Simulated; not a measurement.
# 3-layer 1T-MnSe2 (AA) in a perpendicular field

What dipole does a perpendicular field induce in the 3-layer 1T-MnSe2 (AA)? A positive field points along +c.

Calculated with an electronic-structure code; plane-wave DFT, PBE-D3(BJ), built-in PAW.

## Step 1: Starting point

The cell holds 9 atoms: 6 Se and 3 Mn. Its edges and angles: a = 3.490 Å, b = 3.490 Å, c = 60.582 Å, α = 90.0°, β = 90.0°, γ = 120.0°. Regions: layer 1: 1T-MnSe2, 3 atoms (2 Se and 1 Mn); layer 2: 1T-MnSe2, 3 atoms (2 Se and 1 Mn); layer 3: 1T-MnSe2, 3 atoms (2 Se and 1 Mn). Vacuum lies along c.

## Step 2: Relaxation

The starting cell is a guess, so the in-plane lattice and the atoms are relaxed first, with the slab cut off from its images along the normal.

Input file input.yaml:

```yaml
crystal:
  lattice:
    - [3.49, 0.0, 0.0]
    - [-1.745, 3.0224286592, 0.0]
    - [0.0, 0.0, 60.5819039847]
  atoms:
    - { symbol: Se, position: [0.6666666667, 0.3333333333, 0.3780006651] }
    - { symbol: Mn, position: [0.0, 0.0, 0.4016103115], spin: 4.0 }
    - { symbol: Se, position: [0.3333333333, 0.6666666667, 0.4252199579] }
    - { symbol: Se, position: [0.6666666667, 0.3333333333, 0.4763903536] }
    - { symbol: Mn, position: [0.0, 0.0, 0.5], spin: 4.0 }
    - { symbol: Se, position: [0.3333333333, 0.6666666667, 0.5236096464] }
    - { symbol: Se, position: [0.6666666667, 0.3333333333, 0.5747800421] }
    - { symbol: Mn, position: [0.0, 0.0, 0.5983896885], spin: 4.0 }
    - { symbol: Se, position: [0.3333333333, 0.6666666667, 0.6219993349] }
  periodic: [true, true, false]
magnetization:
  spin_polarized: true
kpoints:
  mp_grid: { grid: [12, 12, 1] }
hamiltonian:
  xc: pbe
  dispersion: d3bj
scf:
  occupations: { method: fermi_dirac, width: 0.05 }
  convergence: { dr2_threshold: 1.0e-09 }
relax:
  f_tol: 0.004
  max_steps: 90
  cell: {}
output:
  write_potential: true
  write_density: true
  volumetric_format: npy
```

On the command line:

```console
$ dft run input.yaml --threads 4 --pin off --max-ram 12288MiB --backend cpu --events-out ev --progress --plain --runs-dir out
```

Numbers of over 12 decimals in the logs are rounded to 6 here.

The log of the run:

```text
Warning: relax.cell: scf.convergence.dr2_threshold = 1e-9 eV is looser than the 1.46545730248e-10 eV advised for a relaxation that steers and ends on the stress (1e-10 eV for each atom of the cell: 9, times the square of relax.cell.stress_2d_tol = 0.05 N/m over 24.8 Å (the atoms' height at the walk's start and 5 Å past either face), 2.018e-2 GPa, over a crystal's default 0.05). What an SCF threshold leaves in a stress goes as its square root, and in the free energy as the threshold itself, and one threshold admits the most on a small cell: [figures from the program's tests cut] Set scf.convergence.dr2_threshold to 1.46545730248e-10 eV or tighter. [rest of the remark cut]
Engine: dft, aarch64-unknown-linux-gnu
Pseudopotentials: kind: paw
Pseudopotential: Se, paw, valence charge 16, recommended cutoff 420 eV (normal), Se.paw
Pseudopotential: Mn, paw, valence charge 15, recommended cutoff 420 eV (normal), Mn.paw
Functional definition: PBE
  parameter kappa = 0.804
  parameter beta = 0.066725
  exchange = pbe_x(kappa = kappa, mu = beta*pi^2/3)
  correlation = pbe_c(beta = beta)
Crystal: 9 atoms, lattice volume = 639.035 Å³
Basis set: ecut = 420 eV, 12449 PW (Γ), exchange–correlation on 48×48×810 points (8 copies of the dense FFT grid, shifted against one another)
Bands: 92, of which v1, the nominal top of the filled ones, is band 71 counted from 1 (70 counted from 0)
Symmetry: 12 space group operations
Space group: P-3m1 (ITA 164), of the structure as read, at distance tolerance 8.6e-5 Å
Magnetic group: BNS 164.85 (UNI 1315), of the structure as read, at distance tolerance 8.6e-5 Å
k-points: 19 of 144
Non-local potential: Se, projectors of the file, l = 0: 2, l = 1: 2, l = 2: 3, l = 3: 1
Non-local potential: Mn, projectors of the file, l = 0: 3, l = 1: 2, l = 2: 3, l = 3: 1
PAW form: soft (Blöchl's): semilocal exchange-correlation on the pseudo side does not see the compensation charge
PAW one-centre angular grid: Se, 590 points (default); XC on 64 Gauss nodes
PAW one-centre angular grid: Mn, 590 points (default); XC on 64 Gauss nodes
Initial density: superposition of atomic densities (neutral atoms: chi_scale 0, normalization atom)
Starting moments: Σ|m| = 12 μB on 3 of 9 sites
Initial wavefunctions: pseudopotential atomic-orbital guess
Functional: x = pbe(κ = 0.804, μ = 0.219515), c = pbe(β = 0.066725)
iter 1 solved again at ethr=1.74e-3 eV; its pass at ethr=3.10e-3 eV (dr2=2.45e0 eV) is discarded
SCF iter   1: F=—  HF=-44517.247175 eV  |F-HF|=—  |Δ(HF+E_count)|=         —  Δρ=1.90e-2 (↑1.90e-2 ↓1.11e-2)  dr2=2.48e0  dr2_m=8.29e-1  M=9.091 μB ∫|m|=11.747 μB  β_m=0.30  ethr=1.74e-3  ⟨swp⟩=4.1  Hψ=24725  notcnv=0  defer=3
Mixer restart at iter 1: flushing history
preconditioner: auto → LDOS  [metal: Δε(μ)=0.019 eV  Ē_g=9.677 eV  σ=0.050 eV  W_gap=0.10  n_scr=94 (ndim 8)  ℏωp=11.1 eV  f_vac=0.697  D(μ)=2.00/eV (n_scr^D=14)]
spin=Collinear: LDOS preconditioning applied to the charge; magnetization (m = ρ↑ − ρ↓) channel mixes plain (no charge-response kernel on spin).
SCF iter   2: F=—  HF=-44516.959515 eV  |F-HF|=—  |Δ(HF+E_count)|=   2.88e-1  Δρ=1.12e-2 (↑1.12e-2 ↓8.08e-3)  dr2=5.78e-1  dr2_m=3.97e-1  M=9.086 μB ∫|m|=11.643 μB  β_m=0.49  ethr=1.74e-3  ⟨swp⟩=3.8  Hψ=7700  notcnv=0  defer=118
SCF iter   3: F=—  HF=-44517.594053 eV  |F-HF|=—  |Δ(HF+E_count)|=   6.35e-1  Δρ=5.55e-3 (↑5.55e-3 ↓4.29e-3)  dr2=4.65e-2  dr2_m=1.33e-1  M=8.997 μB ∫|m|=11.136 μB  β_m=0.57  ethr=4.10e-4  ⟨swp⟩=4.2  Hψ=6032  notcnv=0  defer=236
SCF iter   4: F=—  HF=-44517.911482 eV  |F-HF|=—  |Δ(HF+E_count)|=         —  Δρ=6.60e-3 (↑6.14e-3 ↓6.60e-3)  dr2=2.30e-2  dr2_m=2.35e-1  M=8.604 μB ∫|m|=10.154 μB  β_m=0.57  ethr=3.30e-5  ⟨swp⟩=3.2  Hψ=8049  notcnv=0  defer=302
SCF iter   5: F=—  HF=-44517.912918 eV  |F-HF|=—  |Δ(HF+E_count)|=   1.44e-3  Δρ=3.94e-3 (↑3.94e-3 ↓3.10e-3)  dr2=7.09e-3  dr2_m=7.08e-2  M=8.573 μB ∫|m|=9.969 μB  β_m=0.78  ethr=1.63e-5  ⟨swp⟩=2.9  Hψ=6567  notcnv=0  defer=324
SCF iter   6: F=—  HF=-44517.916032 eV  |F-HF|=—  |Δ(HF+E_count)|=   3.11e-3  Δρ=8.63e-4 (↑3.53e-4 ↓8.63e-4)  dr2=8.87e-3  dr2_m=1.80e-3  M=8.504 μB ∫|m|=9.776 μB  β_m=0.71  ethr=5.03e-6  ⟨swp⟩=3.0  Hψ=7705  notcnv=0  defer=333
SCF iter   7: F=—  HF=-44517.915295 eV  |F-HF|=—  |Δ(HF+E_count)|=   7.37e-4  Δρ=2.77e-4 (↑1.73e-4 ↓2.77e-4)  dr2=2.30e-4  dr2_m=2.77e-4  M=8.505 μB ∫|m|=9.766 μB  β_m=0.71  ethr=5.03e-6  ⟨swp⟩=2.8  Hψ=5122  notcnv=0  defer=337
SCF iter   8: F=—  HF=-44517.915423 eV  |F-HF|=—  |Δ(HF+E_count)|=   1.29e-4  Δρ=7.56e-5 (↑5.50e-5 ↓7.56e-5)  dr2=5.48e-5  dr2_m=1.76e-5  M=8.500 μB ∫|m|=9.750 μB  β_m=0.75  ethr=1.63e-7  ⟨swp⟩=3.7  Hψ=7625  notcnv=0  defer=339
SCF iter   9: F=—  HF=-44517.915436 eV  |F-HF|=—  |Δ(HF+E_count)|=   1.22e-5  Δρ=1.61e-5 (↑1.59e-5 ↓1.61e-5)  dr2=3.64e-6  dr2_m=5.50e-7  M=8.499 μB ∫|m|=9.747 μB  β_m=0.71  ethr=3.89e-8  ⟨swp⟩=2.9  Hψ=6150  notcnv=0  defer=339
SCF iter  10: F=—  HF=-44517.915436 eV  |F-HF|=—  |Δ(HF+E_count)|=   5.40e-7  Δρ=6.16e-6 (↑3.45e-6 ↓6.16e-6)  dr2=4.60e-7  dr2_m=1.04e-7  M=8.498 μB ∫|m|=9.747 μB  β_m=0.69  ethr=2.58e-9  ⟨swp⟩=3.2  Hψ=7353  notcnv=0  defer=339
SCF iter  11: F=—  HF=-44517.915436 eV  |F-HF|=—  |Δ(HF+E_count)|=   3.21e-7  Δρ=1.32e-6 (↑1.24e-6 ↓1.32e-6)  dr2=2.53e-8  dr2_m=5.31e-9  M=8.498 μB ∫|m|=9.747 μB  β_m=0.68  ethr=3.26e-10  ⟨swp⟩=3.4  Hψ=6742  notcnv=0  defer=339
SCF iter  12: F=—  HF=-44517.915437 eV  |F-HF|=—  |Δ(HF+E_count)|=   1.75e-7  Δρ=5.20e-7 (↑4.25e-7 ↓5.20e-7)  dr2=7.13e-10  dr2_m=1.03e-9  M=8.498 μB ∫|m|=9.747 μB  β_m=0.80  ethr=1.80e-11  ⟨swp⟩=3.4  Hψ=7019  notcnv=0  defer=339
SCF iter  13: F=—  HF=-44517.915437 eV  |F-HF|=—  |Δ(HF+E_count)|=   3.87e-8  Δρ=1.52e-7 (↑1.52e-7 ↓1.12e-7)  dr2=3.98e-10  dr2_m=4.04e-11  M=8.498 μB ∫|m|=9.747 μB  β_m=0.73  ethr=1.00e-12  ⟨swp⟩=3.9  Hψ=7787  notcnv=0  defer=339
SCF iter  14: F=-44517.915437 eV  HF=-44517.915437 eV  |F-HF|=5.89e-10  |Δ(HF+E_count)|=   3.06e-9  Δρ=3.07e-8 (↑2.75e-8 ↓3.07e-8)  dr2=1.61e-11  dr2_m=2.94e-12  M=8.498 μB ∫|m|=9.747 μB  ethr=1.00e-12  ⟨swp⟩=7.7  Hψ=21385  notcnv=0
SCF 1 converged in 14 iterations: F = -44517.915437 eV  dr2 = 1.61e-11
  greatest PAW one-centre occupation: 1.001 electrons in one spin orbital (limit 2), on the Mn atom at site 4 (counted from 0), in its partial waves of l = 1
relax step   1: F+E_penalty+E_count = -44517.91543665 eV  Δ(F+E_penalty+E_count) = +0.000e0 eV  max|allowed force component| = 1.026e-1 eV/Å  Δτ_max = 0.0000 Å  P = -3.288 N/m  Ω = 639.035 Å³  fix = [c, alpha, beta]  reactions: c -0.000 N/m  (14 SCF iters, accepted)
[...]
iter 6 met the thresholds in force, and the SCF goes on: an eigenvalue changes by 0.82 meV, over its tolerance of 0.05 meV (output.eigenvalues, Limitations)
SCF iter   6: F=-44517.960931 eV  HF=-44517.960931 eV  |F-HF|=1.16e-9  |Δ(HF+E_count)|=   5.36e-9  Δρ=5.36e-8 (↑5.36e-8 ↓4.34e-8)  dr2=5.70e-11  dr2_m=3.34e-12  M=8.192 μB ∫|m|=9.337 μB  β_m=0.64  ethr=1.00e-12  ⟨swp⟩=14.1  Hψ=27587  notcnv=0
iter 7 met the thresholds in force, and the SCF goes on: an eigenvalue changes by 0.59 meV, over its tolerance of 0.06 meV (output.eigenvalues, Limitations)
SCF iter   7: F=-44517.960931 eV  HF=-44517.960931 eV  |F-HF|=1.09e-10  |Δ(HF+E_count)|=  4.58e-10  Δρ=9.26e-8 (↑2.95e-8 ↓9.26e-8)  dr2=1.81e-10  dr2_m=7.29e-12  M=8.192 μB ∫|m|=9.337 μB  β_m=1.00  ethr=1.00e-12  ⟨swp⟩=6.2  Hψ=16320  notcnv=0
Mixer restart at iter 7: flushing history
SCF iter   8: F=-44517.960931 eV  HF=-44517.960931 eV  |F-HF|=2.07e-9  |Δ(HF+E_count)|=  4.00e-10  Δρ=1.89e-7 (↑8.22e-8 ↓1.89e-7)  dr2=2.10e-9  dr2_m=1.89e-11  M=8.192 μB ∫|m|=9.337 μB  β_m=1.00  ethr=1.00e-12  ⟨swp⟩=1.0  Hψ=3496  notcnv=0  κ⁻¹=1.0e0(r=1)
SCF iter   9: F=-44517.960931 eV  HF=-44517.960931 eV  |F-HF|=0.00e0  |Δ(HF+E_count)|=  3.27e-10  Δρ=3.39e-8 (↑3.39e-8 ↓3.04e-8)  dr2=1.33e-10  dr2_m=1.55e-12  M=8.192 μB ∫|m|=9.337 μB  ethr=1.00e-12  ⟨swp⟩=7.0  Hψ=16097  notcnv=0
SCF 6 converged in 9 iterations: F = -44517.960931 eV  dr2 = 1.33e-10
relax step   6: F+E_penalty+E_count = -44517.96093068 eV  Δ(F+E_penalty+E_count) = +7.654e-4 eV  max|allowed force component| = 1.934e-3 eV/Å  Δτ_max = 0.0000 Å  P = -0.007 N/m  Ω = 620.710 Å³  fix = [c, alpha, beta]  reactions: c -0.000 N/m  stress off target by 6.87e-3 N/m on what of the cell is left free  SCF on the basis re-selected at this cell (its energy is not comparable with the rows above)  (9 SCF iters)
basis re-selected at this cell: Δ(F+E_penalty+E_count) = +7.654e-4 eV, ΔP = +0.002 N/m vs the last step (what re-selecting the basis moved, of the pressure what is left beyond the Pulay correction that the steps carried, after the strain that the cell walked since its last selection, with what the two solves' SCF thresholds leave and, on support functions, any second-order correction that the steps lacked; it is no m [...]
WARN: The output density's exchange-correlation potential varies sharply where the density is thin. Do not read a vacuum level from v_tot or v_xc, or from such a field of the output density. On a cell that repeats whose density bears no net charge and no dipole along the vacuum's axis use v_es (v_loc + v_h of the components); under efield.dipole_correction with no amplitude use v_es + v_field, which holds any externa [...]
dispersion: the relaxed geometry stands within reach of a switch of an atom's C6, across which e_disp changes (each atom's share, over what another start of this relaxation can change, counted as every distance, over a cell that relax.cell.fix or crystal.periodic holds in part: site 1 (Mn), some 0.19 eV, crossed with farther neighbours; site 4 (Mn), some 0.22 eV, crossed with farther neighbours; site 7 (Mn), some 0.19 eV, crossed with farther neighbours; some 0.60 eV in sum): a start on the other side of the switch can end at another minimum, lower or higher, and the walk did not compare the two: [rest of the remark cut]
an SCF from ferrimagnetic starting moments (0.00, 4.00, 0.00, 0.00, -4.00, 0.00, 0.00, 4.00, 0.00 Bohr magnetons, atom by atom) was not made, so that it is not known whether that order lies lower: the deck asks for what bars it, or types moments that do (magnetization.spin_polarized, in the input reference, names some of the keys), or the run goes by scf.lower_state_search: light, the default, which as a rule tries one only behind a close that has lost an order of both signs, or on which an open d or half-filled 4f shell of a PAW file has lost a moment that was set nearer to Hund's than to what is left; [rest of the remark cut]
SCF converged after 9 iterations
an eigenvalue changed by more than its tolerance at an iteration that met the thresholds in force, so the SCF went on 2 times, its first undamped step at iteration 7: the last check found none over its tolerance
Magnetization: 8.1917 μB (74.5959 up, 66.4041 down)
Absolute magnetization: 9.3150 μB (∫|ρ↑−ρ↓|, with the PAW one-centre terms)
Spin contamination: 0.4290 ħ² per cell (⟨S²⟩ above its minimum at these occupations)
Per-site moments (μB) at R_I (Å): [(-0.058093, 1.014925), (2.718285, 1.009333), (-0.059606, 1.009333), (-0.058146, 1.010396), (2.701847, 1.010396), (-0.058146, 1.010396), (-0.059606, 1.009333), (2.718285, 1.009333), (-0.058093, 1.014925)]
Free energy (F): -44517.960931 eV
Harris-Foulkes:  -44517.960931 eV  (|F-HF|=0.00e0)
Internal energy: -44517.925395 eV  (E = F + TS)
E sigma→0 (E₀):  -44517.943163 eV
Entropy (-TS):   -0.035536 eV (-3.948 meV/atom)
Fermi energy:    -5.068980 eV
--- Per-component energies (eV) ---
  E_band       = -5231.119555
  E_kinetic    = 1622.314808
  E_local      = -1692591.147247  (includes V_loc(G=0)·N_el)
  E_nonlocal   = -2843.788046
  E_hartree    = 844596.052598
  E_xc         = -966.348192
  E_vxc        = -1025.684998  (∫ρ·V_xc dr)
  E_paw        = -15370.133804  (= ΣΔE_a)
  E_vpaw       = 415.074954  (= ΣTr[D̂ρ^β])
  E_aug_tail   = -0.003493  (compensation charges beyond the density's cutoff)
  E_ewald      = 821037.957199
  E_disp       = -2.829218  (pairwise vdW)
  E_smearing   = -0.035536  (= −TS)
  E_closure    = -0.000000  (closes the sum)
  Σ components = -44517.960931   (vs F -44517.960931, Δ=0.00e0)
--- Forces (eV/Å), atoms counted from 1 ---
  atom   1  Se     0.00000000    -0.00000000     0.00003967
  atom   2  Mn    -0.00000000     0.00000000    -0.00076466
  atom   3  Se    -0.00000000     0.00000000     0.00184738
  atom   4  Se     0.00000000    -0.00000000    -0.00193356
  atom   5  Mn    -0.00000000     0.00000000     0.00000000
  atom   6  Se    -0.00000000     0.00000000     0.00193356
  atom   7  Se     0.00000000    -0.00000000    -0.00184738
  atom   8  Mn     0.00000000    -0.00000000     0.00076466
  atom   9  Se    -0.00000000     0.00000000    -0.00003967
  max |Σ_I F_I| component: 3.47e-18 eV/Å
--- 2D stress c σ (N/m, compression-positive) ---
       -0.006871      -0.000000       0.000000
       -0.000000      -0.006871      -0.000000
        0.000000      -0.000000      -0.000000
  P = ½ c Tr σ = -0.0069 N/m
--- Band table (eV; the first three rows and the last of 38) ---
  k-point 0 ↑: bands = [... 67 lower, -6.0116, -5.1840, -4.8378, -4.8378, -4.7216, -4.7216, -4.6633, -4.6633, ... 17 higher]
  k-point 1 ↑: bands = [... 67 lower, -6.1249, -5.4208, -5.1236, -4.9970, -4.9273, -4.8580, -4.8017, -4.7292, ... 17 higher]
  k-point 2 ↑: bands = [... 67 lower, -6.2892, -5.9857, -5.8752, -5.4164, -5.2100, -5.1989, -5.0592, -4.9643, ... 17 higher]
  k-point 18 ↓: bands = [... 67 lower, -4.3719, -4.3713, -4.1458, -4.1458, -4.0581, -4.0581, -3.9577, -3.9577, ... 17 higher]
  the weakly bound empty levels are not read free of the cell's end (no_gap_told)
--- Relaxed structure (5 steps of the walk, 4 accepted, 1 SCFs on fresh bases) ---
  F+E_penalty+E_count = -44517.96093068 eV   max|allowed force component| = 1.934e-3 eV/Å   (the final SCF, on the basis selected at the relaxed cell)
  cell:  # Å, volume = 620.7101 Å³
    - [3.439598, 0, 0]
    - [-1.719799, 2.978779, 0]
    - [0, 0, 60.5819039847]
  atoms:
    - { symbol: Se, position: [0.666667, 0.333333, 0.380891] }
    - { symbol: Mn, position: [0, 0, 0.404869] }
    - { symbol: Se, position: [0.333333, 0.666667, 0.428465] }
    - { symbol: Se, position: [0.666667, 0.333333, 0.476331] }
    - { symbol: Mn, position: [0, 0, 0.5] }
    - { symbol: Se, position: [0.333333, 0.666667, 0.523669] }
    - { symbol: Se, position: [0.666667, 0.333333, 0.571535] }
    - { symbol: Mn, position: [0, 0, 0.595131] }
    - { symbol: Se, position: [0.333333, 0.666667, 0.619109] }
```

It took 8.4 min on 4 threads of Arm Neoverse N1, shared host; peak memory 2.6 GiB.

Relaxation path:

```tsv
step	energy less that of the first step (eV)	largest force component (eV/Å)	volume (Å³)
1	0.0000	0.1026	639.03
2	-0.0415	0.1364	623.83
3	-0.0392	0.2049	619.32
4	-0.0462	0.0104	620.97
5	-0.0463	0.0019	620.71
6*	-0.0455	0.0019	620.71
```

Relaxation steps marked * repeat the geometry before them on a plane-wave basis chosen anew for their cell, so energy and pressure can jump there. Relaxation step 3 was tried and not accepted.

Forces are held to the 12 operations that the run works with; a distortion that breaks them can't arise in this run.

```tsv
cell as run	before	after	change
a (Å)	3.490	3.440	-1.4 %
b (Å)	3.490	3.440	-1.4 %
```

The atoms that moved most (Å, along periodic axes as changes of fractional coordinates times the final cell, across vacuum about the mean position):

```tsv
atom	dx	dy	dz	length
Mn2	0.000	0.000	0.197	0.197
Mn8	0.000	0.000	-0.197	0.197
Se3	0.000	0.000	0.197	0.197
Se7	0.000	0.000	-0.197	0.197
Se1	0.000	0.000	0.175	0.175
Se9	0.000	0.000	-0.175	0.175
```

Numbers from this step:

* energy at zero smearing: -44517.9432 eV
* total moment: 8.192 μB

Site moment by atom:

```tsv
atom	site moment (μB)
Se1	-0.06
Mn2	2.72
Se3	-0.06
Se4	-0.06
Mn5	2.70
Se6	-0.06
Se7	-0.06
Mn8	2.72
Se9	-0.06
```

The lattice constant a goes from 3.490 to 3.440 Å.

(Continued in part 2 of 4.)

[Logs are printed without paths, hosts, clocks, repeated set-up lines and the standing remarks that a program may print on its own settings, such as how far it seeks lower states.]

[Hosts, paths, dates, database ids (printed as entryN), source tags and the programs' standing remarks are cut or masked in the printed files.]

[Maps of the electrostatic potential energy from the program leave out the sawtooth potential of an applied field or a dipole correction, so their vacuum need not be flat; planar profiles and work functions include it.]
